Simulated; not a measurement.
# GaS/GaS (GaSe type bilayer): band gap by G0W0 on PBE

Aim: the quasiparticle gap of GaS/GaS (GaSe type bilayer), starting from PBE.

Calculated with an electronic-structure code; PBE, then G0W0 on it, plane waves, PAW.

## 1. The structure

The cell holds 8 atoms: 4 Ga and 4 S. Cell: a = 3.593 Å, b = 3.593 Å, c = 47.900 Å, α = 90.0°, β = 90.0°, γ = 120.0°. Regions: layer 1 (GaS), 4 atoms (2 Ga and 2 S); layer 2 (GaS), 4 atoms (2 Ga and 2 S). Vacuum lies along c.

The structure was relaxed with PBE-D3(BJ). The runs that relaxed it are not among those shown. The Coulomb interaction is cut off across the vacuum.

## 2. The PBE band structure

Levels along a band path and on the mesh show where this functional puts the band edges.

This step: DFT, PBE, plane waves, PAW; PAW set soft_1.

Contents of input.yaml:

```yaml
crystal:
  lattice:
    - [3.5934409483, 0.0, 0.0]
    - [-1.7967204741, 3.1120111482, 0.0]
    - [0.0, 0.0, 47.9]
  atoms:
    - { symbol: Ga, position: [0.3333333333, 0.6666666667, 0.4452437401] }
    - { symbol: Ga, position: [0.3333333333, 0.6666666667, 0.3941077785] }
    - { symbol: S, position: [0.6666666667, 0.3333333333, 0.467930262] }
    - { symbol: S, position: [0.6666666667, 0.3333333333, 0.3713226345] }
    - { symbol: Ga, position: [0.6666666667, 0.3333333333, 0.605892803] }
    - { symbol: Ga, position: [0.6666666667, 0.3333333333, 0.554759299] }
    - { symbol: S, position: [0.0, 0.0, 0.6286773655] }
    - { symbol: S, position: [0.0, 0.0, 0.5320610374] }
  periodic: [true, true, false]
kpoints:
  mp_grid: { grid: [6, 6, 1] }
  band_path:
    path:
      - [0, 0, 0]
      - [0.5, 0, 0]
      - [0.3333333333333, 0.3333333333333, 0]
      - [0, 0, 0]
    npoints: 10
hamiltonian:
  xc: pbe
  pseudopotentials: { kind: paw, paw: { folder: soft_1 } }
scf:
  occupations: { method: fermi_dirac, width: 0.02 }
  n_extra_bands: 6
output:
  eigenvalues: true
  write_density: true
  write_potential: true
  elf: true
  volumetric_format: npy
```

The run is started by

```console
$ dft run input.yaml --threads 4 --pin off --max-ram 17510MiB --backend cpu --events-out ev --progress --plain --runs-dir out
```

Numbers of over 12 decimals in the logs are rounded to 6 here.

Output:

```text
scf.n_extra_bands = 6 over 38 filled bands (N_el = 76.0): the run solves 44 bands
Engine: dft, aarch64-unknown-linux-gnu
Pseudopotentials: kind: paw
Pseudopotential: Ga, paw, valence charge 13, recommended cutoff 420 eV (normal), soft_1/Ga.paw
Pseudopotential: S, paw, valence charge 6, recommended cutoff 420 eV (normal), soft_1/S.paw
Functional definition: PBE
  parameter kappa = 0.804
  parameter beta = 0.066725
  exchange = pbe_x(kappa = kappa, mu = beta*pi^2/3)
  correlation = pbe_c(beta = beta)
Crystal: 8 atoms, lattice volume = 535.657 Å³
Basis set: ecut = 420 eV, 10277 PW (Γ)
Bands: 44, of which v1, the nominal top of the filled ones, is band 38 counted from 1 (37 counted from 0)
Symmetry: 6 space group operations
Space group: P3m1 (ITA 156), of the structure as read, at distance tolerance 8.1e-5 Å
k-points: 7 of 36 (time reversal used)
Non-local potential: Ga, projectors of the file, l = 0: 2, l = 1: 2, l = 2: 3, l = 3: 1
Non-local potential: S, projectors of the file, l = 0: 2, l = 1: 2, l = 2: 1
PAW form: soft (Blöchl's): semilocal exchange-correlation on the pseudo side does not see the compensation charge
PAW one-centre angular grid: Ga, 590 points (default); XC on 64 Gauss nodes
PAW one-centre angular grid: S, 110 points (default); XC on 64 Gauss nodes
Initial density: superposition of atomic densities (neutral atoms: chi_scale 0, normalization atom)
Initial wavefunctions: pseudopotential atomic-orbital guess
Functional: x = pbe(κ = 0.804, μ = 0.219515), c = pbe(β = 0.066725)
SCF iter   1: F=—  HF=-18746.399387 eV  |F-HF|=—  |Δ(HF+E_count)|=         —  Δρ=2.50e-2  dr2=3.81e0  ethr=3.10e-3  ⟨swp⟩=12.6  Hψ=1829  notcnv=0
preconditioner: auto → Resta (q_TF=auto, 1.970 Å⁻¹)  ε∞=2.1  [insulator: Δε(μ)=2.344 eV  Ē_g=13.324 eV  σ=0.020 eV  W_gap=1.00  n_scr=30 (ndim 8)  ℏωp=14.0 eV  f_vac=0.666  D(μ)=0.00/eV (n_scr^D=0)  ε∞_Penn≈2.1  vacuum switching on, ρ_ref=1.3e-2 e/Å³]
SCF iter   2: F=—  HF=-18745.589114 eV  |F-HF|=—  |Δ(HF+E_count)|=   8.10e-1  Δρ=1.31e-2  dr2=7.37e-1  ethr=3.10e-3  ⟨swp⟩=5.0  Hψ=818  notcnv=0  defer=14
SCF iter   3: F=—  HF=-18745.535835 eV  |F-HF|=—  |Δ(HF+E_count)|=   5.33e-2  Δρ=5.74e-3  dr2=1.59e-1  ethr=9.70e-4  ⟨swp⟩=4.6  Hψ=708  notcnv=0  defer=14
SCF iter   4: F=—  HF=-18745.527800 eV  |F-HF|=—  |Δ(HF+E_count)|=   8.04e-3  Δρ=1.59e-3  dr2=9.11e-3  ethr=2.09e-4  ⟨swp⟩=3.6  Hψ=707  notcnv=0  defer=14
SCF iter   5: F=—  HF=-18745.528883 eV  |F-HF|=—  |Δ(HF+E_count)|=   1.08e-3  Δρ=4.74e-4  dr2=3.92e-3  ethr=1.20e-5  ⟨swp⟩=3.0  Hψ=782  notcnv=0  defer=14
SCF iter   6: F=—  HF=-18745.528145 eV  |F-HF|=—  |Δ(HF+E_count)|=   7.38e-4  Δρ=2.08e-4  dr2=5.56e-4  ethr=5.16e-6  ⟨swp⟩=2.4  Hψ=591  notcnv=0  defer=14
SCF iter   7: F=—  HF=-18745.528185 eV  |F-HF|=—  |Δ(HF+E_count)|=   3.97e-5  Δρ=1.05e-4  dr2=9.32e-5  ethr=7.32e-7  ⟨swp⟩=3.4  Hψ=601  notcnv=0  defer=14
SCF iter   8: F=—  HF=-18745.528334 eV  |F-HF|=—  |Δ(HF+E_count)|=   1.49e-4  Δρ=3.63e-5  dr2=1.35e-5  ethr=1.23e-7  ⟨swp⟩=2.7  Hψ=622  notcnv=0  defer=14
SCF iter   9: F=—  HF=-18745.528347 eV  |F-HF|=—  |Δ(HF+E_count)|=   1.32e-5  Δρ=2.64e-5  dr2=4.11e-5  ethr=1.78e-8  ⟨swp⟩=2.9  Hψ=694  notcnv=0  defer=14  recentre
SCF iter  10: F=—  HF=-18745.528342 eV  |F-HF|=—  |Δ(HF+E_count)|=   4.48e-6  Δρ=4.61e-6  dr2=2.08e-7  ethr=1.78e-8  ⟨swp⟩=2.4  Hψ=374  notcnv=0  defer=14
SCF iter  11: F=-18745.528343 eV  HF=-18745.528343 eV  |F-HF|=2.08e-8  |Δ(HF+E_count)|=   2.14e-7  Δρ=2.22e-6  dr2=2.94e-8  ethr=1.32e-10  ⟨swp⟩=15.7  Hψ=1469  notcnv=0
SCF 1 converged in 11 iterations: F = -18745.528343 eV  dr2 = 2.94e-8
  greatest PAW one-centre occupation: 0.995 electrons in one spin orbital (limit 2), on the Ga atom at site 4 (counted from 0), in its partial waves of l = 2
NSCF: frozen V_eff on 31 k-points
WARN: The output density's exchange-correlation potential varies sharply where the density is thin. Do not read a vacuum level from v_tot or v_xc, or from such a field of the output density. On a cell that repeats whose density bears no net charge and no dipole along the vacuum's axis use v_es (v_loc + v_h of the components); under efield.dipole_correction with no amplitude use v_es + v_field, which holds any externa [...]
SCF converged after 11 iterations
Free energy (F): -18745.528343 eV
Harris-Foulkes:  -18745.528343 eV  (|F-HF|=2.08e-8)
Internal energy: -18745.528343 eV  (E = F + TS)
E sigma→0 (E₀):  -18745.528343 eV
Fermi energy:    -4.910259 eV
--- Per-component energies (eV) ---
  E_band       = -1219.088473
  E_kinetic    = 867.845075
  E_local      = -340301.543326  (includes V_loc(G=0)·N_el)
  E_nonlocal   = -233.490263
  E_hartree    = 170333.939380
  E_xc         = -607.605172
  E_vxc        = -552.844183  (∫ρ·V_xc dr)
  E_paw        = -10400.398899  (= ΣΔE_a)
  E_vpaw       = -1666.962320  (= ΣTr[D̂ρ^β])
  E_aug_tail   = -0.000846  (compensation charges beyond the density's cutoff)
  E_ewald      = 161595.725708
  E_smearing   = -0.000000  (= −TS)
  E_closure    = 0.000000  (closes the sum)
  Σ components = -18745.528343   (vs F -18745.528343, Δ=0.00e0)
--- Band table (eV; the first three rows and the last of 7) ---
  k-point 0: bands = [... 34 lower, -6.9853, -6.9853, -6.6817, -5.9587, -3.7870, -3.4097, -2.6595, -2.5853, ... 2 higher]
  k-point 1: bands = [... 34 lower, -7.3772, -7.3244, -6.4452, -5.9874, -2.7804, -2.6629, -2.3795, -2.3100, ... 2 higher]
  k-point 2: bands = [... 34 lower, -7.9634, -7.8925, -6.7738, -6.6392, -3.6158, -3.3994, -3.1040, -2.9719, ... 2 higher]
  k-point 6: bands = [... 34 lower, -7.9208, -7.8506, -7.6234, -7.5291, -3.5627, -3.5064, -2.3891, -2.3827, ... 2 higher]
```

Elapsed: 28 s, on 4 threads of Arm Neoverse N1, shared host; peak memory 1.1 GiB; 1.9 min of CPU time.

The column dr2 measures how far the density is from self-consistency, as an energy; F and HF (Harris–Foulkes) agree once it is small.

This step gave:

```yaml
filled_bands: 38
gap: 2.073 eV
valence_top_at: k = (0.100, 0.000, 0.000)
conduction_bottom_at: M
least_direct_gap: 2.172 eV
cell_height: 47.90 Å
thickness_between_outer_atoms: 12.33 Å
ionisation_potential_top_face: 5.924 eV
electron_affinity_top_face: 3.850 eV
```

Over mesh and path the gap is 2.073 eV, from k = (0.100, 0.000, 0.000) to k = (0.500, 0.000, 0.000). The least direct gap found is 2.172 eV, at k = Γ. On the 6×6×1 mesh alone the same run gives 2.102 eV, so that mesh misses an edge of PBE: 2.102 − 2.073 = +0.029 eV. The program's warnings for this run: xc potential rough in thin density.

Electronic bands along the path, in eV, zero at the top of the highest nominally filled band:

| point | band 35 | band 36 | band 37 | band 38 | band 39 | band 40 | band 41 | band 42 |
| --- | --- | --- | --- | --- | --- | --- | --- | --- |
| Γ | -1.05 | -1.05 | -0.75 | -0.03 | 2.14 | 2.52 | 3.27 | 3.35 |
| halfway | -1.76 | -1.69 | -0.55 | -0.29 | 2.81 | 2.96 | 3.18 | 3.28 |
| M | -2.21 | -2.12 | -1.57 | -1.45 | 2.07 | 2.17 | 2.45 | 2.57 |
| halfway | -2.13 | -1.95 | -1.52 | -1.48 | 2.60 | 2.65 | 3.10 | 3.27 |
| K | -1.99 | -1.92 | -1.69 | -1.60 | 2.37 | 2.42 | 3.54 | 3.55 |
| halfway | -2.30 | -2.17 | -0.56 | -0.41 | 3.37 | 3.44 | 3.59 | 3.71 |
| Γ | -1.05 | -1.05 | -0.75 | -0.03 | 2.14 | 2.52 | 3.27 | 3.35 |

Valence density in the ca plane at fractional y = 0.333, with atoms of S and Ga within 0.2 Å of it. It is the smooth field of the valence electrons, not physical close to the nuclei.

Values in units of 1e-1 e/Å³, 5 rows by 16 columns, each cell a mean:
```
0.0 0.0 0.0 0.0 0.0 0.1 1.5 7.7 5.3 0.9 0.8 4.7 8.0 2.0 0.5 2.7
0.0 0.0 0.0 0.0 0.0 0.1 3.2 7.8 7.3 0.8 0.6 6.7 7.6 4.1 0.4 4.5
0.0 0.0 0.0 0.0 0.0 0.1 1.6 8.0 5.5 0.9 0.8 4.9 8.3 2.1 0.5 2.7
0.0 0.0 0.0 0.0 0.0 0.0 0.3 1.7 2.4 1.4 1.3 2.4 1.8 0.5 1.1 3.3
0.0 0.0 0.0 0.0 0.0 0.0 0.3 1.5 2.3 1.4 1.3 2.3 1.6 0.4 1.1 3.4
```
Columns run along c (16.0 Å, from fractional 0.22 to 0.55 of the cell), rows up along a (3.6 Å). Atoms in or near the plane, at fractional coordinates: S at (0.47, 0.67), S at (0.37, 0.67).

Electrostatic potential energy in the ca plane at fractional y = 0.333, with atoms of S and Ga within 0.2 Å of it. With pseudopotentials it is smooth inside the atoms' cores, unlike the true potential.

Ten even steps from '0' (-45 eV) to '9' (0 eV), each cell a mean:
```
99999999999999999998667889999988766899999987
99999999999999999984002689999997300389999986
99999999999999999971010489999986011069999977
99999999999999999982000589999996100179999977
99999999999999999996325789999998522689999986
99999999999999999999888888999888888899999988
99999999999999999999998778898877889999999888
99999999999999999999998778898877889999999888
99999999999999999999988888899888889999999888
```
Columns run along c (16.0 Å, from fractional 0.22 to 0.55 of the cell; values clipped at the 3rd and 97th percentile), rows up along a (3.6 Å). Atoms in or near the plane, at fractional coordinates: S at (0.47, 0.67), S at (0.37, 0.67).

## 3. One-shot GW

G0W0 replaces the xc potential by a self-energy built once from the orbitals of the start. Levels are corrected in the window of bands that the input names, at points of the mesh.

This step: G0W0 on PBE, plane waves, PAW; PAW set soft_1.

input.yaml, the sections that differ from step 2:

```yaml
kpoints:
  mp_grid: { grid: [6, 6, 1] }
scf:
  occupations: { method: fixed }
  convergence: { dr2_threshold: 1.0e-10 }
gw:
  n_empty_bands: 496
  ecut_chi: 55.0
  qp_bands: [v2, c2]
  qp_kpoints: band_edges
  screening: { model: contour_deformation }
# crystal, hamiltonian: as in step 2
# output: removed
```

Output:

```text
[...]
Crystal: 8 atoms, lattice volume = 535.657 Å³
Basis set: ecut = 420 eV, 10277 PW (Γ)
Bands: 46, of which v1, the nominal top of the filled ones, is band 38 counted from 1 (37 counted from 0)
Symmetry: 6 space group operations
[...]
k-points: 7 of 36 (time reversal used)
[...]
SCF iter   1: F=—  HF=-18746.395135 eV  |F-HF|=—  |Δ(HF+E_count)|=         —  Δρ=2.49e-2  dr2=3.77e0  ethr=3.10e-3  ⟨swp⟩=6.9  Hψ=1458  notcnv=0  defer=40
[...]
SCF iter  15: F=-18745.528343 eV  HF=-18745.528343 eV  |F-HF|=3.78e-10  |Δ(HF+E_count)|=  1.35e-10  Δρ=5.70e-8  dr2=4.54e-11  ethr=1.00e-12  ⟨swp⟩=20.4  Hψ=1796  notcnv=0
SCF 1 converged in 15 iterations: F = -18745.528343 eV  dr2 = 4.54e-11
[...]
NSCF: frozen V_eff on 7 k-points
G₀W₀ screening: q 1/7
[... further progress lines ...]
SCF converged after 15 iterations
Free energy (F): -18745.528343 eV
[...]
Internal energy: -18745.528343 eV  (E = F + TS)
E sigma→0 (E₀):  -18745.528343 eV
Fermi energy:    -5.958813 eV
[...]
--- Band table (eV; the first three rows and the last of 7) ---
  k-point 0: bands = [... 34 lower, -6.9854, -6.9854, -6.6818, -5.9588, -3.7870, -3.4098, -2.6596, -2.5853, ... 4 higher]
  k-point 1: bands = [... 34 lower, -7.3772, -7.3245, -6.4452, -5.9875, -2.7804, -2.6629, -2.3796, -2.3100, ... 4 higher]
  k-point 2: bands = [... 34 lower, -7.9634, -7.8926, -6.7739, -6.6393, -3.6159, -3.3995, -3.1041, -2.9720, ... 4 higher]
  k-point 6: bands = [... 34 lower, -7.9209, -7.8506, -7.6236, -7.5291, -3.5627, -3.5065, -2.3891, -2.3828, ... 4 higher]
  ° read free of the cell's end (the report's vacuum.weakly_bound_levels)
--- G₀W₀: contour deformation, 6 samples at zero and on the imaginary axis and 2 off it, 36 q-points, 496 empty bands' worth ---
  eigenvalues of the whole cell's RPA ε∞ on this k-mesh (on a slab, of 1 + 4πα/V) = 1.2578, 2.9203, 2.9203; static W/v taken at q = 0 is 0.475719
  gw.qp_kpoints: band_edges: 6 of 7 stored k-points solved, in 1 pass; an edge of the gap read off the rows below is read off those points alone
    valence top: of the k-points left out ik 5 came nearest to being solved in a further pass, in band 38 (counted from 1, as in the quasiparticle table): it holds the edge there only if its correction is more favourable than any solved in that band by at least 1.156 eV; those differ by 0.152 eV
    conduction bottom: of the k-points left out ik 5 came nearest to being solved in a further pass, in band 39 (counted from 1, as in the quasiparticle table): it holds the edge there only if its correction is more favourable than any solved in that band by at least 0.565 eV; those differ by 0.564 eV
    ik  band        ε_KS         Σx   Σc(E_QP)       V_xc       Z   E_QP_lin       E_QP  E_QP is
     0    37     -6.6818   -16.3413     1.8096   -13.9172  0.7592    -7.3031    -7.2963  root
     0    38     -5.9588   -16.8389     1.5965   -14.7832  0.7656    -6.4210    -6.4181  root
     0    39     -3.7870   -10.2695    -3.3799   -14.5068  0.7881    -2.9202    -2.9297  root
     0    40     -3.4098   -10.4663    -3.4511   -14.8450  0.7825    -2.4698    -2.4823  root
     1    37     -6.4452   -16.5698     1.7809   -14.2121  0.7622    -7.0273    -7.0220  root
     1    38     -5.9875   -17.1330     1.6961   -14.9581  0.7647    -6.4695    -6.4663  root
     1    39     -2.7804   -10.5680    -3.5988   -15.1500  0.7763    -1.7813    -1.7972  root
     1    40     -2.6629   -10.3523    -3.6392   -14.9878  0.7753    -1.6495    -1.6667  root
     2    37     -6.7739   -16.6579     1.8177   -14.2751  0.7604    -7.3444    -7.3390  root
     2    38     -6.6393   -16.7375     1.7696   -14.4284  0.7621    -7.1834    -7.1788  root
     2    39     -3.6159    -7.6430    -3.3991   -11.5683  0.7917    -3.0859    -3.0897  root
     2    40     -3.3995    -8.0087    -3.4165   -12.0164  0.7873    -2.8031    -2.8082  root
     3    37     -7.5018   -16.0920     1.9180   -13.5445  0.7560    -8.1392    -8.1313  root
     3    38     -7.3851   -16.1065     1.8693   -13.6260  0.7582    -8.0036    -7.9963  root
     3    39     -3.8572    -8.2910    -3.2678   -12.0626  0.7900    -3.3501    -3.3534  root
     3    40     -3.7629    -8.6175    -3.2806   -12.4995  0.7886    -3.1567    -3.1615  root
     4    37     -6.4868   -16.8218     1.7826   -14.4902  0.7624    -7.0407    -7.0359  root
     4    38     -6.3429   -17.0921     1.7841   -14.7960  0.7627    -6.8589    -6.8549  root
     4    39     -2.5570    -8.1644    -3.5667   -12.3645  0.7801    -1.9167    -1.9236  root
     4    40     -2.4878    -8.3010    -3.5889   -12.5429  0.7779    -1.8272    -1.8349  root
     6    37     -7.6236   -15.8717     1.8044   -13.4309  0.7625    -8.2674    -8.2599  root
     6    38     -7.5291   -16.4498     1.9527   -13.8951  0.7587    -8.1378    -8.1311  root
     6    39     -3.5627    -7.3657    -3.2705   -11.0550  0.7885    -3.1414    -3.1439  root
     6    40     -3.5065    -7.4342    -3.2758   -11.1301  0.7877    -3.0839    -3.0864  root
```

The job ended after 19 min (4 threads; peak memory 6.9 GiB).

This step gave:

| Property | Result |
| --- | --- |
| bands summed | 534 |
| plane waves in the screening matrix | 489 |
| q-points in the mesh | 36 |
| G0W0 gap over the corrected points | 3.065 eV |
| k of the valence top | 0, 0, 0 |
| k of the conduction bottom | 0, -0.5, 0 |
| starting gap on the mesh | 2.102 eV |
| Z at the valence top | 0.7656 |
| Z at the conduction bottom | 0.7900 |
| least direct G0W0 gap over the corrected points | 3.488 eV |

Over 6 of 7 irreducible mesh points the G0W0 gap is 3.065 eV, from k = Γ to k = (0.000, -0.500, 0.000). The PBE gap of this run on the mesh is 2.102 eV. The two states that bound the G0W0 gap lie that far apart at the start, so the correction of the gap is 3.065 − 2.102 = +0.963 eV.

Labels follow the order of the start: v1 is the top filled band, c1 the lowest empty one; levels that stay degenerate share a row, the window can cut a multiplet, doubted levels are not marked in this list, bands outside the window were not corrected, and the list may be a part of the corrected levels. Levels before and after the correction, in eV, zero at the valence-band top of each column:

|  | conduction bottom | valence top |
| --- | --- | --- |
| Kohn-Sham | 2.10 | 0.00 |
| G0W0 | 3.06 | 0.00 |

|  | level | occupation | energy (eV) |
| --- | --- | --- | --- |
| Kohn-Sham | Γ v2 | 2 | -0.723 |
| Kohn-Sham | Γ v1 | 2 | 0.000 |
| Kohn-Sham | Γ c1 | 0 | 2.172 |
| Kohn-Sham | Γ c2 | 0 | 2.549 |
| Kohn-Sham | (0 -0.5 0) v2 | 2 | -1.543 |
| Kohn-Sham | (0 -0.5 0) v1 | 2 | -1.426 |
| Kohn-Sham | (0 -0.5 0) c1 | 0 | 2.102 |
| Kohn-Sham | (0 -0.5 0) c2 | 0 | 2.196 |
| G0W0 | Γ v2 | 2 | -0.878 |
| G0W0 | Γ v1 | 2 | 0.000 |
| G0W0 | Γ c1 | 0 | 3.488 |
| G0W0 | Γ c2 | 0 | 3.936 |
| G0W0 | (0 -0.5 0) v2 | 2 | -1.713 |
| G0W0 | (0 -0.5 0) v1 | 2 | -1.578 |
| G0W0 | (0 -0.5 0) c1 | 0 | 3.065 |
| G0W0 | (0 -0.5 0) c2 | 0 | 3.257 |

The parts of the quasiparticle energy for the two states that bound the G0W0 gap, in eV on the run's own scale (QP = start + Σx + Σc − Vxc, with Σc at the quasiparticle energy):

| edge | k | band | start | Σx | Σc | Vxc | Z | QP |
| --- | --- | --- | --- | --- | --- | --- | --- | --- |
| valence top | Γ | 38 | −5.959 | −16.839 | 1.597 | −14.783 | 0.766 | −6.418 |
| conduction bottom | (0.000, -0.500, 0.000) | 39 | −3.857 | −8.291 | −3.268 | −12.063 | 0.790 | −3.353 |

(Continued in part 2 of 2.)

[Paths, hosts, dates, memory and timing lines, banners, echoed tables and standing remarks are left out of the program output.]

[Logs are printed without paths, hosts, clocks, repeated set-up lines and the standing remarks that a program may print on its own settings, such as how far it seeks lower states.]

[Runs of the session that timed out or met a known fault of the program may be left out.]

[Cells called generated may have been cut or substituted from an entry of the Crystallography Open Database or the Materials Project.]

[Hosts, paths, dates, database ids (printed as entryN), source tags and the programs' standing remarks are cut or masked in the printed files.]
